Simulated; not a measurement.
**H2O on Al(110), shortbridge start, 2x2 cell: photoemission fingerprints**

Aim: how the adsorbate changes the work function, the valence spectrum and the core levels in H2O on Al(110), shortbridge start, 2x2 cell.

Main program and level: unnamed code; DFT, PBE, plane-wave PAW, default files, scalar-relativistic.

## Step 1: The starting structure

The cell holds 5 atoms: 5 Al. Cell: a = 4.040 Å, b = 2.857 Å, c = 20.713 Å, α = 90.0°, β = 90.0°, γ = 90.0°. It derives from Al. Vacuum lies along c.

## Step 2: The clean face

The clean face is the reference for what the added atoms change.

The input, input.yaml:

```yaml
crystal:
  lattice:
    - [4.04, 0.0, 0.0]
    - [0.0, 2.856711396, 0.0]
    - [0.0, 0.0, 20.713422792]
  atoms:
    - { symbol: Al, position: [0.0, 0.0, 0.637915951] }
    - { symbol: Al, position: [0.5, 0.5, 0.568957975] }
    - { symbol: Al, position: [0.0, 0.0, 0.5] }
    - { symbol: Al, position: [0.5, 0.5, 0.431042025] }
    - { symbol: Al, position: [0.0, 0.0, 0.362084049] }
kpoints:
  mp_grid: { grid: [10, 14, 1] }
scf:
  occupations: { method: fermi_dirac, width: 0.05 }
  n_extra_bands: 12
hamiltonian:
  xc: pbe
  pseudopotentials: { kind: paw }
output:
  forces: true
  write_potential: true
  volumetric_format: []
  dos:
    projected: true
    de: 0.05
    e_range: [-30, 12]
    method: { smearing: { sigma: 0.1, scheme: gaussian } }
efield:
  axis: 3
  dipole_correction: true
relax:
  f_tol: 0.03
  max_steps: 50
  constraints: [{ sites: [2, 3, 4] }]
```

Run with:

```bash
$ dft run input.yaml --threads 4 --pin off --max-ram 12288MiB --backend cpu --events-out ev --progress --plain --runs-dir out
```

Numbers of over 12 decimals in the logs are rounded to 6 here.

Output:

```text
scf.n_extra_bands = 12 over 8 filled bands (N_el = 15.0): the run solves 20 bands
Engine: dft, x86_64-unknown-linux-gnu
Pseudopotentials: kind: paw
Pseudopotential: Al, paw, valence charge 3, recommended cutoff 420 eV (normal), Al.paw
Functional definition: PBE
  parameter kappa = 0.804
  parameter beta = 0.066725
  exchange = pbe_x(kappa = kappa, mu = beta*pi^2/3)
  correlation = pbe_c(beta = beta)
Crystal: 5 atoms, lattice volume = 239.056 Å³
Basis set: ecut = 420 eV, 4701 PW (Γ), exchange–correlation on 60×40×288 points (8 copies of the dense FFT grid, shifted against one another)
Bands: 20, of which v1, the nominal top of the filled ones, is band 8 counted from 1 (7 counted from 0)
Symmetry: 4 space group operations
k-points: 48 of 140
Non-local potential: Al, projectors of the file, l = 0: 2, l = 1: 2, l = 2: 1
PAW form: soft (Blöchl's): semilocal exchange-correlation on the pseudo side does not see the compensation charge
PAW one-centre angular grid: Al, 110 points (default); XC on 64 Gauss nodes
Initial density: superposition of atomic densities (neutral atoms: chi_scale 0, normalization atom), corrected by the library's trained network
Initial wavefunctions: pseudopotential atomic-orbital guess
Functional: x = pbe(κ = 0.804, μ = 0.219515), c = pbe(β = 0.066725)
SCF iter   1: F=—  HF=-2686.119539 eV  |F-HF|=—  |Δ(HF+E_count)|=         —  Δρ=1.16e-3  dr2=7.16e-3  ethr=1.77e-3  p=0.000 e·Å  D=2.99e-14 V/Å  ΔV_dip=-0.00 eV  dr2_dipole=3.52e-9  V_vac-E_F(+/−)=3.93/3.93 eV  ⟨swp⟩=8.6  Hψ=6964  notcnv=0  defer=47
efield: sawtooth ramp at fractional position 0.9500 (placed from the atoms, in the widest stretch of the axis that holds none; the zero of the levels goes with the place), width 0.1000; the density the first Hamiltonian is built on has a dipole p = 0.000 e·Å; the dipole correction subtracts the counter field D = 2.99e-14 V/Å, which shifts the + side's vacuum level by -0.00 eV against the − side's; the planar-averaged density in the ramp window peaks in size at 6.9e-5 e/Å³
preconditioner: auto → LDOS  [metal: Δε(μ)=0.082 eV  Ē_g=8.169 eV  σ=0.050 eV  W_gap=0.37  n_scr=20 (ndim 8)  ℏωp=9.3 eV  f_vac=0.499  D(μ)=1.21/eV (n_scr^D=6)  β→1.0]
SCF iter   2: F=—  HF=-2686.120031 eV  |F-HF|=—  |Δ(HF+E_count)|=   4.92e-4  Δρ=3.15e-4  dr2=1.13e-3  ethr=4.77e-5  p=0.000 e·Å  D=2.53e-6 V/Å  ΔV_dip=-0.00 eV  dr2_dipole=2.11e-8  V_vac-E_F(+/−)=3.91/3.91 eV  ⟨swp⟩=3.1  Hψ=2027  notcnv=0  defer=195
SCF iter   3: F=—  HF=-2686.120002 eV  |F-HF|=—  |Δ(HF+E_count)|=   2.91e-5  Δρ=1.07e-4  dr2=3.22e-4  ethr=7.50e-6  p=0.000 e·Å  D=3.58e-6 V/Å  ΔV_dip=-0.00 eV  dr2_dipole=6.91e-9  V_vac-E_F(+/−)=3.94/3.94 eV  ⟨swp⟩=1.9  Hψ=959  notcnv=0  defer=195
iter 4 did not close the SCF: its close was put off for the readings that it lacked (scf_convergence_deferred on its scf_iter line)
SCF iter   4: F=-2686.119968 eV  HF=-2686.119979 eV  |F-HF|=1.07e-5  |Δ(HF+E_count)|=   2.34e-5  Δρ=4.16e-5  dr2=1.68e-5  ethr=2.15e-6  p=0.000 e·Å  D=1.83e-7 V/Å  ΔV_dip=-0.00 eV  dr2_dipole=4.36e-10  V_vac-E_F(+/−)=3.93/3.93 eV  ⟨swp⟩=1.5  Hψ=871  notcnv=0  defer=195
iter 5 did not close the SCF: its close was put off for the readings that it lacked (scf_convergence_deferred on its scf_iter line)
SCF iter   5: F=-2686.119977 eV  HF=-2686.119977 eV  |F-HF|=2.89e-7  |Δ(HF+E_count)|=   1.55e-6  Δρ=1.11e-5  dr2=8.88e-7  ethr=1.12e-7  p=-0.000 e·Å  D=-7.28e-8 V/Å  ΔV_dip=0.00 eV  dr2_dipole=8.91e-13  V_vac-E_F(+/−)=3.93/3.93 eV  ⟨swp⟩=2.0  Hψ=983  notcnv=0  defer=195
SCF iter   6: F=-2686.119977 eV  HF=-2686.119977 eV  |F-HF|=8.59e-9  |Δ(HF+E_count)|=   1.55e-7  Δρ=1.70e-6  dr2=2.52e-8  ethr=5.92e-9  p=0.000 e·Å  D=1.47e-8 V/Å  ΔV_dip=-0.00 eV  dr2_dipole=2.36e-11  V_vac-E_F(+/−)=3.93/3.93 eV  ⟨swp⟩=13.7  Hψ=6765  notcnv=0
SCF 1 converged in 6 iterations: F = -2686.119977 eV  dr2 = 2.52e-8
  greatest PAW one-centre occupation: 0.486 electrons in one spin orbital (limit 2), on the Al atom at site 0 (counted from 0), in its partial waves of l = 0
relax step   1: F+E_penalty+E_count = -2686.11997722 eV  Δ(F+E_penalty+E_count) = +0.000e0 eV  max|allowed force component| = 2.312e-1 eV/Å  Δτ_max = 0.0000 Å  (6 SCF iters, dr2 threshold 2.25e-5 eV, accepted)
Initial density: handed on by an earlier stage of this run
Initial wavefunctions: those handed on with the density
iter 1 solved again at ethr=8.52e-5 eV; its pass at ethr=3.10e-3 eV (dr2=1.28e-2 eV) is discarded
SCF iter   1: F=—  HF=-2686.130650 eV  |F-HF|=—  |Δ(HF+E_count)|=         —  Δρ=1.25e-3  dr2=1.80e-2  ethr=8.52e-5  p=0.000 e·Å  D=6.49e-9 V/Å  ΔV_dip=-0.00 eV  dr2_dipole=3.64e-4  V_vac-E_F(+/−)=3.95/3.95 eV  ⟨swp⟩=2.2  Hψ=4997  notcnv=0  defer=211
efield: sawtooth ramp at fractional position 0.9500 (handed on by an earlier solve), width 0.1000; the density the first Hamiltonian is built on has a dipole p = 0.000 e·Å; the dipole correction subtracts the counter field D = 6.49e-9 V/Å, which shifts the + side's vacuum level by -0.00 eV against the − side's; the planar-averaged density in the ramp window peaks in size at 1.9e-6 e/Å³
eigensolver tolerance schedule calibrated: the retry pair's looser diagonalisation under-reported the residual by θ = 0.29 (0.19/decade); ethr = c·dr2/N_el runs at the constant in force after the calibration composes with the one it found (an armed cap, an earlier calibration), c = 2.9e-2
preconditioner: auto → LDOS  [metal: Δε(μ)=0.035 eV  Ē_g=8.217 eV  σ=0.050 eV  W_gap=0.17  n_scr=20 (ndim 8)  ℏωp=9.3 eV  f_vac=0.505  D(μ)=1.21/eV (n_scr^D=6)  β→1.0]
SCF iter   2: F=—  HF=-2686.129950 eV  |F-HF|=—  |Δ(HF+E_count)|=   7.00e-4  Δρ=9.30e-4  dr2=1.38e-2  ethr=3.48e-5  p=0.004 e·Å  D=3.35e-3 V/Å  ΔV_dip=-0.07 eV  dr2_dipole=3.40e-5  V_vac-E_F(+/−)=3.86/3.93 eV  ⟨swp⟩=2.1  Hψ=1500  notcnv=0  defer=211
SCF iter   3: F=—  HF=-2686.127579 eV  |F-HF|=—  |Δ(HF+E_count)|=   2.37e-3  Δρ=1.44e-4  dr2=3.76e-4  ethr=2.67e-5  p=-0.002 e·Å  D=-1.15e-3 V/Å  ΔV_dip=0.02 eV  dr2_dipole=1.05e-4  V_vac-E_F(+/−)=3.96/3.94 eV  ⟨swp⟩=2.4  Hψ=1300  notcnv=0  defer=211
SCF iter   4: F=—  HF=-2686.127764 eV  |F-HF|=—  |Δ(HF+E_count)|=   1.85e-4  Δρ=4.88e-5  dr2=3.88e-5  ethr=7.25e-7  p=-0.001 e·Å  D=-4.56e-4 V/Å  ΔV_dip=0.01 eV  dr2_dipole=1.78e-5  V_vac-E_F(+/−)=3.95/3.94 eV  ⟨swp⟩=2.4  Hψ=1279  notcnv=0  defer=211
SCF iter   5: F=-2686.127766 eV  HF=-2686.127766 eV  |F-HF|=2.83e-7  |Δ(HF+E_count)|=   1.84e-6  Δρ=9.88e-6  dr2=4.35e-7  ethr=6.45e-9  p=-0.001 e·Å  D=-7.66e-4 V/Å  ΔV_dip=0.02 eV  dr2_dipole=2.10e-10  V_vac-E_F(+/−)=3.96/3.94 eV  ⟨swp⟩=14.7  Hψ=7005  notcnv=0
SCF 2 converged in 5 iterations: F = -2686.127766 eV  dr2 = 4.35e-7
  greatest PAW one-centre occupation: 0.486 electrons in one spin orbital (limit 2), on the Al atom at site 4 (counted from 0), in its partial waves of l = 0
relax step   2: F+E_penalty+E_count = -2686.12776637 eV  Δ(F+E_penalty+E_count) = -7.789e-3 eV  max|allowed force component| = 7.217e-2 eV/Å  Δτ_max = 0.1059 Å  (5 SCF iters, dr2 threshold 3.34e-6 eV, accepted)
SCF iter   1: F=—  HF=-2686.129498 eV  |F-HF|=—  |Δ(HF+E_count)|=         —  Δρ=3.89e-4  dr2=1.83e-3  ethr=1.05e-4  p=-0.001 e·Å  D=-7.66e-4 V/Å  ΔV_dip=0.02 eV  dr2_dipole=4.94e-5  V_vac-E_F(+/−)=3.95/3.94 eV  ⟨swp⟩=2.9  Hψ=2610  notcnv=0  defer=206
efield: sawtooth ramp at fractional position 0.9500 (handed on by an earlier solve), width 0.1000; the density the first Hamiltonian is built on has a dipole p = -0.001 e·Å; the dipole correction subtracts the counter field D = -7.66e-4 V/Å, which shifts the + side's vacuum level by +0.02 eV against the − side's; the planar-averaged density in the ramp window peaks in size at 1.8e-6 e/Å³
preconditioner: auto → LDOS  [metal: Δε(μ)=0.084 eV  Ē_g=8.183 eV  σ=0.050 eV  W_gap=0.40  n_scr=20 (ndim 8)  ℏωp=9.3 eV  f_vac=0.502  D(μ)=1.20/eV (n_scr^D=6)  β→1.0]
SCF iter   2: F=—  HF=-2686.129416 eV  |F-HF|=—  |Δ(HF+E_count)|=   8.14e-5  Δρ=2.93e-4  dr2=1.80e-3  ethr=1.22e-5  p=-0.002 e·Å  D=-1.87e-3 V/Å  ΔV_dip=0.04 eV  dr2_dipole=4.84e-5  V_vac-E_F(+/−)=3.98/3.94 eV  ⟨swp⟩=2.5  Hψ=1768  notcnv=0  defer=206
SCF iter   3: F=—  HF=-2686.129140 eV  |F-HF|=—  |Δ(HF+E_count)|=   2.76e-4  Δρ=4.24e-5  dr2=3.10e-5  ethr=1.20e-5  p=-0.001 e·Å  D=-5.50e-4 V/Å  ΔV_dip=0.01 eV  dr2_dipole=7.82e-6  V_vac-E_F(+/−)=3.95/3.94 eV  ⟨swp⟩=1.9  Hψ=909  notcnv=0  defer=206
SCF iter   4: F=—  HF=-2686.129349 eV  |F-HF|=—  |Δ(HF+E_count)|=   2.09e-4  Δρ=2.29e-5  dr2=9.90e-6  ethr=2.07e-7  p=-0.001 e·Å  D=-6.30e-4 V/Å  ΔV_dip=0.01 eV  dr2_dipole=1.38e-6  V_vac-E_F(+/−)=3.95/3.94 eV  ⟨swp⟩=2.3  Hψ=1063  notcnv=0  defer=206
SCF iter   5: F=—  HF=-2686.129348 eV  |F-HF|=—  |Δ(HF+E_count)|=   1.23e-6  Δρ=6.53e-6  dr2=4.98e-7  ethr=6.60e-8  p=-0.001 e·Å  D=-6.02e-4 V/Å  ΔV_dip=0.01 eV  dr2_dipole=1.82e-8  V_vac-E_F(+/−)=3.95/3.94 eV  ⟨swp⟩=1.5  Hψ=862  notcnv=0  defer=206
SCF iter   6: F=-2686.129348 eV  HF=-2686.129348 eV  |F-HF|=1.70e-8  |Δ(HF+E_count)|=   7.66e-8  Δρ=1.76e-6  dr2=2.95e-8  ethr=6.67e-10  p=-0.001 e·Å  D=-5.95e-4 V/Å  ΔV_dip=0.01 eV  dr2_dipole=1.41e-9  V_vac-E_F(+/−)=3.95/3.94 eV  ⟨swp⟩=14.2  Hψ=6281  notcnv=0
SCF 3 converged in 6 iterations: F = -2686.129348 eV  dr2 = 2.95e-8
relax step   3: F+E_penalty+E_count = -2686.12934829 eV  Δ(F+E_penalty+E_count) = -1.582e-3 eV  max|allowed force component| = 9.191e-3 eV/Å  Δτ_max = 0.0261 Å  (6 SCF iters, accepted)
NSCF: frozen V_eff on 48 k-points
the search or the solves at the SCF's close seem to have found levels that the self-consistency loop had missed (the run counts 1). By its estimate they hold under 1e-12 electrons; where the run keeps them, the occupations were computed again with them
WARN: The output density's exchange-correlation potential varies sharply where the density is thin. Do not read a vacuum level from v_tot or v_xc, or from such a field of the output density. On a cell that repeats whose density bears no net charge and no dipole along the vacuum's axis use v_es (v_loc + v_h of the components); under efield.dipole_correction with no amplitude use v_es + v_field, which holds any externa [...]
SCF converged after 6 iterations
Free energy (F): -2686.129348 eV
Harris-Foulkes:  -2686.129348 eV  (|F-HF|=1.70e-8)
Internal energy: -2686.118474 eV  (E = F + TS)
E sigma→0 (E₀):  -2686.123911 eV
Entropy (-TS):   -0.010874 eV (-2.175 meV/atom)
Fermi energy:    0.254138 eV
Dipole field:    D = -0.000641 V/Å  (p = -0.000847 e·Å, saw-weighted, corrected)
Work function:   Φ+ = 3.9512 eV   Φ− = 3.9379 eV
Levels:          The Fermi level and band energies are counted from a zero that moves with the ramp; work functions are not
--- Per-component energies (eV) ---
  E_band       = -58.500524
  E_kinetic    = 107.408944
  E_local      = -2547.551005  (includes V_loc(G=0)·N_el)
  E_nonlocal   = 52.624563
  E_hartree    = 1243.384495
  E_xc         = -194.795620
  E_vxc        = -139.536821  (∫ρ·V_xc dr)
  E_paw        = -2336.535294  (= ΣΔE_a)
  E_vpaw       = -18.210691  (= ΣTr[D̂ρ^β])
  E_aug_tail   = -0.000011  (compensation charges beyond the density's cutoff)
  E_efield     = 0.000000  (sawtooth field / dipole correction)
  E_vefield    = -0.000167  (∫n·V_field dr)
  E_ewald      = 989.345453
  E_smearing   = -0.010874  (= −TS)
  E_closure    = -0.000000  (closes the sum)
  Σ components = -2686.129348   (vs F -2686.129348, Δ=0.00e0)
--- Forces (eV/Å), atoms counted from 1 ---
  atom   1  Al     0.00000000     0.00000000    -0.00053790
  atom   2  Al     0.00000000     0.00000000     0.00919120
  atom   3  Al     0.00000000     0.00000000    -0.15477723
  atom   4  Al     0.00000000     0.00000000    -0.07206202
  atom   5  Al     0.00000000     0.00000000     0.21816853
  max |Σ_I F_I| component: 1.74e-5 eV/Å
--- Band table (eV; the first three rows and the last of 48) ---
  k-point 0: bands = [... 4 lower, -2.2390, -0.8325, -0.6061, -0.5440, 0.9600, 1.9611, 2.2686, 3.5593, ... 8 higher]
  k-point 1: bands = [... 4 lower, -2.1544, -0.7464, -0.5216, -0.4605, 1.0451, 2.0457, 2.3444, 3.6160, ... 8 higher]
  k-point 2: bands = [... 4 lower, -1.9010, -0.5003, -0.2680, -0.2159, 1.2936, 2.2995, 2.4112, 2.5290, ... 8 higher]
  k-point 47: bands = [... 4 lower, -2.4293, -2.4273, -2.2389, -1.1171, -0.5273, 0.5844, 0.9245, 1.0878, ... 8 higher]
--- Relaxed structure (3 steps of the walk, 3 accepted, 0 SCFs on fresh bases) ---
  F+E_penalty+E_count = -2686.12934829 eV   max|allowed force component| = 9.191e-3 eV/Å
  atoms:
    - { symbol: Al, position: [0.0, 0.0, 0.634066] }
    - { symbol: Al, position: [0.5, 0.5, 0.568595] }
    - { symbol: Al, position: [0.0, 0.0, 0.5] }
    - { symbol: Al, position: [0.5, 0.5, 0.431042] }
    - { symbol: Al, position: [0.0, 0.0, 0.362084049] }
```

It took 7.9 s on 4 threads of Intel Xeon Platinum 8559C (Emerald Rapids), shared host; peak memory 0.62 GiB.

Relaxation path:

```tsv
step	energy less that of the first step (eV)	largest force component (eV/Å)
1	0.0000	0.2312
2	-0.0078	0.0722
3	-0.0094	0.0092
```

The run keeps the 4 symmetry operations that it works with, so distortions that break them were not tested.

The atoms that moved most (Å):

```tsv
atom	dx	dy	dz	length
Al1	0.000	0.000	-0.080	0.080
Al2	0.000	0.000	-0.008	0.008
```

Numbers from this step:

* free energy: -2686.1293 eV
* energy at zero smearing: -2686.1239 eV
* smearing term TS: 0.01087 eV
* Fermi energy: 0.2541 eV
* symmetry operations: 4
* zero of energy: Fermi level
* share of occupied states in no projected shell: 0.0158 of the occupied states in the window
* DOS at the Fermi level: 1.192 states/eV/cell
* work function, upper face: 3.951 eV
* work function, lower face: 3.938 eV

The DOS has structure finer than the step of the table below, so its rows give means over 0.5 eV, whole bins alone (the curve runs from -12.4 to 5.72 eV). Peaks (eV: height): total -3.17: 2.92, -1.77: 2.68, 0.53: 3.32, 1.12: 3.38, 2.12: 3.90, 4.53: 4.38, 5.33: 5.05; Al 3p 0.53: 2.26, 1.12: 2.27, 2.02: 2.81, 3.02: 2.24, 3.42: 2.22, 4.03: 2.32, 4.53: 2.33; Al 3s -4.88: 0.975, -4.17: 0.858, -3.48: 0.871, -3.17: 0.919, 0.23: 0.877, 0.53: 0.883, 1.12: 0.917.

The DOS by E, zero at the Fermi level; means over each step; values in states/eV/cell:

```tsv
E (eV)	total	Al 3p	Al 3s
-11.5	0	0	0
-11.0	0.00819	0.00157	0.00660
-10.5	0.390	0.121	0.269
-10.0	0.514	0.244	0.269
-9.5	0.430	0.240	0.189
-9.0	0.751	0.439	0.310
-8.5	0.990	0.581	0.406
-8.0	0.945	0.574	0.368
-7.5	1.10	0.695	0.400
-7.0	0.945	0.613	0.329
-6.5	1.00	0.641	0.357
-6.0	1.64	1.02	0.615
-5.5	1.49	0.896	0.585
-5.0	1.60	0.968	0.620
-4.5	1.48	0.868	0.599
-4.0	1.45	0.907	0.523
-3.5	1.75	1.11	0.609
-3.0	2.20	1.53	0.630
-2.5	2.03	1.50	0.489
-2.0	2.29	1.75	0.503
-1.5	2.05	1.47	0.531
-1.0	1.90	1.27	0.566
-0.5	2.37	1.66	0.614
0.0	1.83	1.15	0.590
0.5	3.04	2.05	0.831
1.0	2.79	1.87	0.763
1.5	2.21	1.57	0.487
2.0	3.09	2.19	0.600
2.5	2.43	1.61	0.542
3.0	2.96	1.94	0.574
3.5	3.31	2.01	0.603
4.0	3.69	2.05	0.570
4.5	3.90	1.97	0.560
5.0	4.41	1.94	0.454
```

This run's widths, added to any smearing of the DOS itself: Gaussian 0.15 eV, Lorentzian 0.05 eV plus 0.03 an eV of depth. Intensity against binding energy, zero at the Fermi level; values in % of the maximum within 13 eV:

```tsv
binding energy (eV)	21.2 eV	150 eV	900 eV	1486.7 eV	5414.7 eV
-1.0	1.07	1.08	1.07	1.07	1.07
-0.5	1.90	1.92	1.90	1.90	1.89
0.0	25.4	24.5	25.3	25.4	25.6
0.5	86.2	97.5	86.9	84.2	80.8
1.0	86.3	86.9	86.3	86.1	85.8
1.5	77.5	84.9	77.9	76.1	73.8
2.0	79.8	93.1	80.5	77.4	73.4
2.5	71.3	81.1	71.9	69.5	66.5
3.0	82.9	85.9	83.0	82.3	81.3
3.5	85.9	81.1	85.6	86.6	87.9
4.0	67.3	62.5	67.0	68.1	69.4
4.5	76.1	66.4	75.4	77.5	80.2
5.0	78.6	69.7	78.1	80.1	82.5
5.5	76.9	68.3	76.4	78.3	80.6
6.0	78.2	70.9	77.7	79.2	81.1
6.5	48.0	44.5	47.8	48.5	49.4
7.0	47.4	44.3	47.2	47.8	48.6
7.5	51.2	46.9	50.9	51.8	52.9
8.0	48.3	43.0	48.0	49.2	50.6
8.5	49.8	43.2	49.5	50.9	52.7
9.0	37.6	32.3	37.3	38.4	39.8
9.5	27.3	22.8	27.1	28.1	29.3
10.0	29.1	22.4	28.7	30.2	32.0
10.5	26.3	18.2	25.8	27.6	29.9
11.0	6.05	4.34	5.95	6.33	6.82
11.5	-	1.76	2.25	2.37	2.52
12.0	-	1.08	1.34	1.40	1.48
```

Maxima picked by a test of local sharpness, so broad peaks and shoulders can be missing; peaks within 0.45 eV of a curve's cut are left out. Valence peaks, by row, the first 40 of 70 rows:

```tsv
photon energy (eV)	binding energy (eV)	height (% of the maximum within 13 eV)	main shell	its share (%)
21.2	8.35	53.27	Al 3s	85.29
21.2	7.35	54.62	Al 3s	83.38
21.2	6.6	48.03	Al 3s	82.94
21.2	6	78.96	Al 3s	84.22
21.2	5.45	78	Al 3s	85.15
21.2	4.85	92.13	Al 3s	84.74
21.2	4.2	85.28	Al 3s	83.39
21.2	3.2	100	Al 3s	80.31
21.2	2.7	90.14	Al 3s	77.03
21.2	2	80.63	Al 3s	73.13
21.2	1.75	83.29	Al 3s	73.22
21.2	1.4	80.72	Al 3s	77.8
21.2	0.9	95	Al 3s	81.09
21.2	0.3	93.27	Al 3s	81.2
150	9.8	24.64	Al 3s	61.99
150	8.35	46.99	Al 3s	53.92
150	7.35	50.51	Al 3s	50.34
150	6.6	44.91	Al 3p	50.42
150	6	71.68	Al 3s	51.93
150	5.45	69.27	Al 3s	53.61
150	4.85	82.6	Al 3s	52.83
150	4.2	79.04	Al 3s	50.23
150	3.15	100	Al 3p	55.52
150	2.7	96.51	Al 3p	59.75
150	2	93.68	Al 3p	64.68
150	1.75	96.2	Al 3p	64.49
150	1.45	85.68	Al 3p	59.99
150	0.5	98.29	Al 3p	63.61
900	8.35	52.92	Al 3s	83.53
900	7.35	54.41	Al 3s	81.43
900	6.6	47.86	Al 3s	80.94
900	6	78.49	Al 3s	82.33
900	5.45	77.48	Al 3s	83.38
900	4.85	91.55	Al 3s	82.92
900	4.2	84.93	Al 3s	81.46
900	3.2	100	Al 3s	78.17
900	2.7	90.48	Al 3s	74.6
900	2	81.22	Al 3s	70.45
900	1.75	84	Al 3s	70.5
900	1.4	80.91	Al 3s	75.43
```

(Continued in part 2 of 5.)

[Logs are printed without paths, hosts, clocks, repeated set-up lines and the standing remarks that a program may print on its own settings, such as how far it seeks lower states.]

[Hosts, paths, dates, database ids (printed as entryN), source tags and the programs' standing remarks are cut or masked in the printed files.]

[Maps of the electrostatic potential energy from the program leave out the sawtooth potential of an applied field or a dipole correction, so their vacuum need not be flat; work functions include it.]
